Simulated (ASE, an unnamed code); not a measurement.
# Forces and charges in antifluorite-type Na2S, size series (768 atoms)

Aim: energy, forces, charges and density of states of antifluorite-type Na2S, size series (768 atoms) at a fixed geometry.

Calculated with the unnamed code; Kohn-Sham DFT, PBE, PAW (set soft_2), localised support functions (medium).

### Step 1. Starting point

The cell holds 768 atoms: 256 S and 512 Na. Cell: a = 13.080 Å, b = 13.080 Å, c = 104.640 Å, α = 90.0°, β = 90.0°, γ = 90.0°. It derives from Na2S (fluorite-type), repeated 2×2×16. Antifluorite-type Na2S (a = 6.54 Å), 2 x 2 x 16 conventional cells; every coordinate displaced by a Gaussian of 0.03 Å.

Limits known from the start: Only the Γ point is sampled, in a cell whose shortest periodic width is 13 Å.

### Step 2. Support functions medium

One self-consistent run at the given positions yields energy and forces.

File input.yaml:

```yaml
crystal:
  lattice:
    - [13.08, 0.0, 0.0]
    - [0.0, 13.08, 0.0]
    - [0.0, 0.0, 104.64]
  atoms:
    - { symbol: S, position: [0.00351, 0.00317, 0.99973] }
    - { symbol: Na, position: [0.12425, 0.12701, 0.01551] }
    - { symbol: Na, position: [0.37367, 0.3742, 0.0467] }
    - { symbol: S, position: [0.00116, 0.25339, 0.03126] }
    - { symbol: Na, position: [0.12636, 0.37021, 0.04708] }
    - { symbol: Na, position: [0.3769, 0.12525, 0.01567] }
    - { symbol: S, position: [0.25504, 0.99919, 0.03139] }
    - { symbol: Na, position: [0.3777, 0.12219, 0.0467] }
    - { symbol: Na, position: [0.12238, 0.37448, 0.01552] }
    - { symbol: S, position: [0.25219, 0.254, 5.0e-05] }
    - { symbol: Na, position: [0.37557, 0.37577, 0.0159] }
    - { symbol: Na, position: [0.12228, 0.12811, 0.0471] }
    - { symbol: S, position: [0.99884, 0.00173, 0.0621] }
    - { symbol: Na, position: [0.12418, 0.12691, 0.07798] }
    - { symbol: Na, position: [0.37613, 0.3764, 0.10907] }
    - { symbol: S, position: [0.99932, 0.25362, 0.09339] }
    - { symbol: Na, position: [0.12475, 0.37659, 0.10922] }
    - { symbol: Na, position: [0.37628, 0.12955, 0.0782] }
    - { symbol: S, position: [0.25024, 0.99854, 0.0937] }
    - { symbol: Na, position: [0.37606, 0.12019, 0.10929] }
    - { symbol: Na, position: [0.12438, 0.37326, 0.07743] }
    - { symbol: S, position: [0.25272, 0.25262, 0.0624] }
    - { symbol: Na, position: [0.37557, 0.37558, 0.07835] }
    - { symbol: Na, position: [0.12508, 0.12589, 0.1094] }
    - { symbol: S, position: [0.99813, 0.99801, 0.12503] }
    - { symbol: Na, position: [0.12137, 0.12591, 0.14081] }
    - { symbol: Na, position: [0.3756, 0.37467, 0.17168] }
    - { symbol: S, position: [0.99645, 0.25293, 0.15648] }
    - { symbol: Na, position: [0.1221, 0.3698, 0.17211] }
    - { symbol: Na, position: [0.37591, 0.12786, 0.14051] }
    - { symbol: S, position: [0.25034, 0.99893, 0.15594] }
    - { symbol: Na, position: [0.3725, 0.12375, 0.1721] }
    [... 730 atom lines left out ...]
    - { symbol: S, position: [0.75017, 0.49753, 0.96885] }
    - { symbol: Na, position: [0.8735, 0.62692, 0.98451] }
    - { symbol: Na, position: [0.62481, 0.87591, 0.95273] }
    - { symbol: S, position: [0.74906, 0.74849, 0.93777] }
    - { symbol: Na, position: [0.87763, 0.87338, 0.95311] }
    - { symbol: Na, position: [0.62802, 0.62494, 0.98444] }
kpoints:
  mp_grid: { grid: [1, 1, 1] }
hamiltonian:
  xc: pbe
scf:
  occupations: { method: fermi_dirac, width: 0.05 }
  eigensolver: { kind: { support_functions: { accuracy: medium } } }
  max_iter: 150
output:
  forces: true
  stress: true
  populations: true
  dos:
    method: { smearing: { sigma: 0.15 } }
    de: 0.1
    projected: { site_lists: { Na: [Na], S: [S] } }
  eigenvalues: true
  write_density: true
  write_potential: true
  volumetric_format: npy
```

The run is started by

```bash
$ dft run input.yaml --threads 32 --pin off --max-ram 143360MiB --backend cuda --events-out ev --progress --plain --runs-dir out
```

Numbers of over 12 decimals in the logs are rounded to 6 here.

Log:

```text
Warning: scf.eigensolver.kind.support_functions: disabling space-group detection — the functions' gradient is summed over unrotated k-points, so no spatial operation reduces the k-mesh or symmetrises the density; time reversal is kept, so that k and −k are solved as one point where they differ and the mesh holds both, and exact exchange and, on two spinor components, a DFT+U term hold to it where the run has them: [...]
settings of this run that can trade accuracy for cost: scf.eigensolver.kind.support_functions [...]
Engine: dft, aarch64-unknown-linux-gnu
Pseudopotentials: kind: paw
Pseudopotential: S, paw, valence charge 6, recommended cutoff 420 eV (normal), S.paw
Pseudopotential: Na, paw, valence charge 9, recommended cutoff 420 eV (normal), Na.paw
Functional definition: PBE
  parameter kappa = 0.804
  parameter beta = 0.066725
  exchange = pbe_x(kappa = kappa, mu = beta*pi^2/3)
  correlation = pbe_c(beta = beta)
device memory: the entry about to start is reckoned to put 19.1 GiB on a device that reports 182.5 GiB free
GPU FFT provider: cuFFT
GPU libraries: cuBLAS 13.8.1, cuFFT 12.4.0, cuSOLVER 12.3.2
GPU matrix products: emulated (plane waves: as basis.precision tells), large ones in fixed point in workspaces of 1.00 GiB
Crystal: 768 atoms, lattice volume = 17902.481 Å³
Basis set: ecut = 420 eV, 349621 PW (Γ), exchange–correlation on 180×180×1440 points (8 copies of the dense FFT grid, shifted against one another)
Bands: 3687, of which v1, the nominal top of the filled ones, is band 3072 counted from 1 (3071 counted from 0)
Symmetry: 1 space group operations
k-points: 1
Non-local potential: S, projectors of the file, l = 0: 2, l = 1: 2, l = 2: 2
Non-local potential: Na, projectors of the file, l = 0: 3, l = 1: 2, l = 2: 1
PAW form: soft (Blöchl's): semilocal exchange-correlation on the pseudo side does not see the compensation charge
PAW one-centre angular grid: S, 110 points (default); XC on 64 Gauss nodes
PAW one-centre angular grid: Na, 110 points (default); XC on 64 Gauss nodes
Initial density: superposition of atomic densities (chi_scale 0.1, normalization cell, long waves kept (reshape's long-wave potential 0.07 eV rms))
Initial wavefunctions: pseudopotential atomic-orbital guess
GPU buffer pool allocated for 5832000 grid points (all kernels)
Functional: x = pbe(κ = 0.804, μ = 0.219515), c = pbe(β = 0.066725)
SCF iter   1: F=—  HF=-992803.295877 eV  |F-HF|=—  |Δ(HF+E_count)|=         —  Δρ=3.70e-2  dr2=1.90e2  ethr=1.00e-1
preconditioner: auto → Resta (q_TF=auto, 2.283 Å⁻¹)  ε∞=8.7  [insulator: Δε(μ)=2.438 eV  Ē_g=9.078 eV  σ=0.050 eV  W_gap=1.00  n_scr=3608 (ndim 8)  ℏωp=12.6 eV  f_vac=0.000  D(μ)=0.00/eV (n_scr^D=0)  ε∞_Penn≈2.9]
SCF iter   2: F=—  HF=-992795.540643 eV  |F-HF|=—  |Δ(HF+E_count)|=    7.76e0  Δρ=1.36e-2  dr2=3.33e1  ethr=3.08e-3
SCF iter   3: F=—  HF=-992797.801511 eV  |F-HF|=—  |Δ(HF+E_count)|=    2.26e0  Δρ=6.04e-3  dr2=1.35e1  ethr=5.41e-4  κ⁻¹=1.0e0(r=1)
SCF iter   4: F=—  HF=-992798.887689 eV  |F-HF|=—  |Δ(HF+E_count)|=    1.09e0  Δρ=3.49e-3  dr2=3.63e0  ethr=2.20e-4  κ⁻¹=1.2e-1(r=2)
SCF iter   5: F=—  HF=-992800.396076 eV  |F-HF|=—  |Δ(HF+E_count)|=    1.51e0  Δρ=1.66e-3  dr2=5.22e-1  ethr=5.91e-5  κ⁻¹=2.3e-2(r=3)
SCF iter   6: F=—  HF=-992800.875125 eV  |F-HF|=—  |Δ(HF+E_count)|=   4.79e-1  Δρ=7.45e-4  dr2=9.57e-2  ethr=8.50e-6  κ⁻¹=1.4e-3(r=4)
SCF iter   7: F=—  HF=-992801.111437 eV  |F-HF|=—  |Δ(HF+E_count)|=   2.36e-1  Δρ=2.49e-4  dr2=4.73e-3  ethr=1.56e-6  κ⁻¹=2.5e-5(r=5)
SCF iter   8: F=—  HF=-992801.134399 eV  |F-HF|=—  |Δ(HF+E_count)|=   2.30e-2  Δρ=4.65e-5  dr2=3.66e-4  ethr=7.71e-8  κ⁻¹=2.3e-6(r=6)
SCF iter   9: F=—  HF=-992801.143731 eV  |F-HF|=—  |Δ(HF+E_count)|=   9.33e-3  Δρ=4.87e-5  dr2=1.67e-4  ethr=5.96e-9  κ⁻¹=4.4e-7(r=7)
SCF iter  10: F=—  HF=-992801.149586 eV  |F-HF|=—  |Δ(HF+E_count)|=   5.85e-3  Δρ=5.38e-6  dr2=6.62e-6  ethr=2.72e-9  κ⁻¹=3.2e-7(r=7)
SCF iter  11: F=-992801.154349 eV  HF=-992801.154351 eV  |F-HF|=1.95e-6  |Δ(HF+E_count)|=   4.76e-3  Δρ=4.65e-6  dr2=2.15e-6  ethr=1.08e-10
SCF 1 converged in 11 iterations: F = -992801.226479 eV  dr2 = 2.15e-6
  greatest PAW one-centre occupation: 0.999 electrons in one spin orbital (limit 2), on the Na atom at site 523 (counted from 0), in its partial waves of l = 0
output.dos: on the support functions the solved levels are converged up to 4.395 eV from the Fermi level, so that the curves end at 3.540 eV, below the run's highest bands: a larger scf.n_extra_bands or scf.max_iter (beside forces or a stress its default or more) can extend them
SCF converged after 11 iterations
Stability not checked: this state was not tested for a lower state beside it, because the mixer in use, unlike msr1, does not test its closes by its own steps (another_mixer; see scf.mixing.algorithm and scf.lower_state_search)
Free energy (F): -992801.226479 eV
Harris-Foulkes:  -992801.226481 eV  (|F-HF|=1.95e-6)
Internal energy: -992801.226479 eV  (E = F + TS)
E sigma→0 (E₀):  -992801.226479 eV
Fermi energy:    3.367232 eV
--- Per-component energies (eV) ---
  E_band       = -113350.151234
  E_kinetic    = 89513.586989
  E_local      = -722459.435449  (includes V_loc(G=0)·N_el)
  E_nonlocal   = 66227.154703
  E_softening  = 0.062615  (part of E_nonlocal)
  E_grid_corr  = -0.050951  (part of E_nonlocal)
  E_hartree    = 261734.422353
  E_xc         = -45181.280949
  E_vxc        = -48499.346196  (∫ρ·V_xc dr)
  E_paw        = -288393.759199  (= ΣΔE_a)
  E_vpaw       = -21600.093022  (= ΣTr[D̂ρ^β])
  E_aug_tail   = -0.014235  (compensation charges beyond the density's cutoff)
  E_ewald      = -354241.828561
  E_smearing   = -0.000000  (= −TS)
  E_closure    = 0.000000  (closes the sum)
  E_support_correction = -0.072130  (second-order, or where that is not computed along the SCF)
  E_support_correction_error = 7.2e-3  (of E_support_correction; not in F)
  Σ components = -992801.226479   (vs F -992801.226479, Δ=0.00e0)
--- Forces (eV/Å), atoms counted from 1 ---
[... 768 lines of forces left out ...]
  max |Σ_I F_I| component: 1.65e-2 eV/Å
--- Stress (GPa, compression-positive) ---
        0.455430      -0.004450       0.010559
       -0.004450       0.454343      -0.002254
        0.010559      -0.002254       0.414655
  P = ⅓ Tr σ = 0.4415 GPa (4.415 kbar)
--- Band table (eV) ---
[... left out ...]
--- Löwdin populations: 768 sites ---
  site symbol       q [e]
[... 768 lines, one an atom, left out ...]
  spilling = 0.003700 (of n_electrons = 6144.000000)
```

Wall time 19 s (1 × NVIDIA GB200 with 32 threads of Arm Neoverse V2, shared host); peak memory 6.3 GiB.

That memory is the host's; the program planned up to 19.1 GiB on the GPU. Forces of this run were stored rounded, and per-atom blocks of the log weren't kept.

The program notes that the band table was not solved further than the SCF left it and it switched symmetry off.

The run gave:

| Item | Value |
| --- | --- |
| free energy | -992801.2265 eV |
| free energy per atom | -1292.7099 eV/atom |
| SCF cycles | 11 |
| pressure | 0.4415 GPa |
| r.m.s. force component | 0.1085 eV/Å |
| longest force | 0.5876 eV/Å |
| Fermi energy | 3.367 eV |
| gap (highest filled to lowest empty level) | 2.321 eV |
| spilling of the projection | 0.0037 |

Length of the force by element:

```
element  coordination  atoms  mean length of the force (eV/Å)  spread   least   most
     Na           all    512                            0.140  0.0625  0.0075  0.381
      S           all    256                            0.222  0.0985  0.0227  0.588
```

Löwdin charges by element (they lack the spilled electrons, 0.030 e an atom on average):

```
element  coordination  atoms  mean charge (e)  spread  least   most
     Na           all    512            0.635  9.0e-4  0.632  0.637
      S           all    256            -1.18  0.0022  -1.19  -1.18
```

States in the cell by windows of 0.5 eV, zero at the Fermi level; some projections on atomic orbitals stand beside the total:

```
from (eV)  to (eV)  total    S p  Na s
      -10     -3.5    0.0    0.0   0.0
     -3.5       -3   20.5   14.8   5.6
       -3     -2.5  281.3  214.1  61.5
     -2.5       -2  367.5  305.3  54.1
       -2     -1.5  574.6  549.0  11.8
     -1.5       -1  292.8  285.4   1.1
       -1     -0.5    0.4    0.4   0.0
     -0.5      0.5    0.0    0.0   0.0
      0.5        1    0.3    0.0   0.2
        1      1.5   10.7    0.4   7.3
      1.5        2    8.2    1.0   5.1
        2      2.5   19.5    1.8   5.5
      2.5        3  110.9   14.3  39.0
```

Between -26 and -10 eV lie 3584 more states.

The stored curve holds about 5122 of the 6144 electrons; the rest, give or take the few that broadening carries across the Fermi level, lie in deeper levels below its range.

Not all projections were asked for or kept, so they needn't add up to the total.

The levels nearest the highest filled one (over half full), pooled over k-points and spins:

```
level less the highest filled one (eV)  occupation
                               -0.0542           2
                               -0.0461           2
                               -0.0131           2
                               -0.0071           2
                               -0.0048           2
                                     0           2
                                  2.32           0
                                  2.41           0
                                  2.41           0
                                  2.53           0
                                  2.56           0
                                  2.73           0
```

Mean Löwdin charges: Na +0.64, S -1.18 e (they miss 0.37 % of the electrons, so they add up to more than the cell's charge). The largest share in the top eV of filled states is S p (97 % of the projected weight), and in the lowest eV of empty states Na s (66 % of the projected weight).

### Step 3. Local order

These statistics describe the geometry on which the runs were made.

Density 1.85 g/cm³, 23.31 Å³ an atom.

g(r), total and by pair (bins of 0.1 Å):

```
r (Å)  total  Na-Na   Na-S    S-S
 2.65   0.01   0.00   0.02   0.00
 2.75   2.78   0.00   6.25   0.00
 2.85   8.93   0.00  20.10   0.00
 2.95   0.62   0.00   1.41   0.00
 3.05   0.00   0.00   0.00   0.00
 3.15   0.33   0.73   0.00   0.00
 3.25   4.95  11.10   0.00   0.00
 3.35   1.66   3.73   0.00   0.00
 3.45   0.00   0.01   0.00   0.00
 3.55   0.00   0.00   0.00   0.00
 3.65   0.00   0.00   0.00   0.00
 3.75   0.00   0.00   0.00   0.00
 3.85   0.00   0.00   0.00   0.00
 3.95   0.00   0.00   0.00   0.00
 4.05   0.00   0.00   0.00   0.00
 4.15   0.00   0.00   0.00   0.00
 4.25   0.00   0.00   0.00   0.00
 4.35   0.00   0.00   0.00   0.00
 4.45   0.02   0.03   0.00   0.07
 4.55   2.94   4.45   0.00   8.64
 4.65   7.08  10.60   0.00  21.50
 4.75   0.37   0.59   0.00   0.97
 4.85   0.00   0.00   0.00   0.00
 4.95   0.00   0.00   0.00   0.00
 5.05   0.00   0.00   0.00   0.00
 5.15   0.00   0.00   0.00   0.00
 5.25   0.02   0.00   0.04   0.00
 5.35   3.05   0.00   6.85   0.00
 5.45   6.69   0.01  15.00   0.00
 5.55   0.54   0.44   0.79   0.00
 5.65   2.31   5.20   0.00   0.00
 5.75   0.57   1.29   0.00   0.00
 5.85   0.00   0.01   0.00   0.00
 5.95   0.00   0.00   0.00   0.00
 6.05   0.00   0.00   0.00   0.00
 6.15   0.00   0.00   0.00   0.00
 6.25   0.00   0.00   0.00   0.00
 6.35   0.00   0.00   0.00   0.00
 6.45   0.43   0.63   0.00   1.40
 6.55   1.95   2.96   0.00   5.70
 6.65   0.22   0.32   0.00   0.70
 6.75   0.00   0.00   0.00   0.00
 6.85   0.00   0.00   0.00   0.00
 6.95   0.01   0.00   0.02   0.00
```

Bonds by pair of elements; cutoffs follow the first minimum of g(r), held within bounds set by covalent radii, and pairs that aren't listed don't count as bonded:

```
pair A-B  cutoff (Å)  bonds  mean length (Å)  spread (Å)  shortest (Å)  B about A  A about B
    Na-S        3.33   2048             2.83       0.042          2.69          4          8
```

How many atoms have how many bonded neighbours:

```
element  mean    4    8
     Na     4  512    0
      S     8    0  256
```

Bond angles, per cent of each kind in bins of 5°:

```
angle (°)  Na-S-Na  S-Na-S
    65–70     13.9     0.0
    70–75     29.0     0.0
    75–80      0.0     0.0
    80–85      0.0     0.0
    85–90      0.0     0.0
    90–95      0.0     0.0
   95–100      0.0     0.0
  100–105      0.0     0.1
  105–110     27.9    65.9
  110–115     15.0    34.0
  115–120      0.0     0.0
  120–125      0.0     0.0
  125–130      0.0     0.0
  130–135      0.0     0.0
  135–140      0.0     0.0
  140–145      0.0     0.0
  145–150      0.0     0.0
  150–155      0.0     0.0
  155–160      0.0     0.0
  160–165      0.0     0.0
  165–170      0.0     0.0
  170–175      0.1     0.0
  175–180     14.2     0.0
```

Bond angles (no mean is given where the spread exceeds 20°):

```
  angle  count  mean (°)  spread (°)
Na-S-Na   7168         -           -
 S-Na-S   3072       110         1.3
```

For some of the pairs, g(r) has its first main peak near 3.27 Å (Na-Na), 2.83 Å (Na-S) and 4.62 Å (S-S). With the cutoffs above, all Na atoms have 4 and all S atoms have 8 bonded neighbours.

Local excerpt of 11 atoms (numbers count through the whole input) about Na690, picked at random; x, y, z are measured from there.

```
 atom      x      y      z  distance (Å)  bonds  Löwdin charge (e)      Fx      Fy  Fz (eV/Å)
Na690   0.00   0.00   0.00          0.00      4               0.63   0.006   0.007      0.089
 S301   1.60  -1.64  -1.63          2.81      8              -1.18   0.137   0.049      0.010
 S694  -1.62   1.66  -1.58          2.81      8              -1.18  -0.069  -0.108     -0.219
 S691  -1.60  -1.61   1.67          2.82      8              -1.18  -0.102  -0.086     -0.067
 S304   1.64   1.64   1.67          2.85      8              -1.18   0.023   0.039     -0.014
Na680  -0.02  -0.01  -3.25          3.25      4               0.63   0.018   0.023     -0.009
Na302   3.26   0.06   0.08          3.27      4               0.64  -0.034  -0.033     -0.245
Na686  -3.27  -0.05  -0.03          3.27      4               0.64   0.066   0.174      0.198
Na695   0.08   3.31  -0.01          3.31      4               0.64  -0.185  -0.152      0.102
Na503   0.01  -3.31   0.00          3.31      4               0.63  -0.053   0.123      0.046
Na692  -0.06   0.02   3.33          3.33      4               0.64   0.139  -0.010     -0.119
```

The column of bonds counts only the pairs Na-S within 3.33 Å; other neighbours, such as metal atoms beside each other in a compound, aren't counted, and periodic images can show an atom twice.

### Step 4. Summary of results

```yaml
free_energy_per_atom: -1292.7099 eV/atom
density: 1.853 g/cm³
pressure: 0.4415 GPa
r_m_s_force_component: 0.1085 eV/Å
spacing_of_highest_filled_and_lowest_empty_level: 2.321 eV
wall_time_of_the_1_dft_run: 19 s
```

What this shows: The highest filled and lowest empty levels differ by 2.32 eV at Γ alone; the mesh holds the band edges only if they fold onto it, so the gap at this level can be narrower or closed, while semilocal functionals tend to narrow gaps against experiment. With the cutoffs above, all Na atoms have 4 and all S atoms have 8 bonded neighbours.

Caveats: The geometry was built by rule, was displaced at random and isn't relaxed at this level: its force components are 0.11 eV/Å r.m.s.

[Logs are printed without paths, hosts, clocks, repeated set-up lines and the standing remarks that a program may print on its own settings, such as how far it seeks lower states.]

[Hosts, paths, dates, database ids (printed as entryN), source tags and the programs' standing remarks are cut or masked in the printed files.]
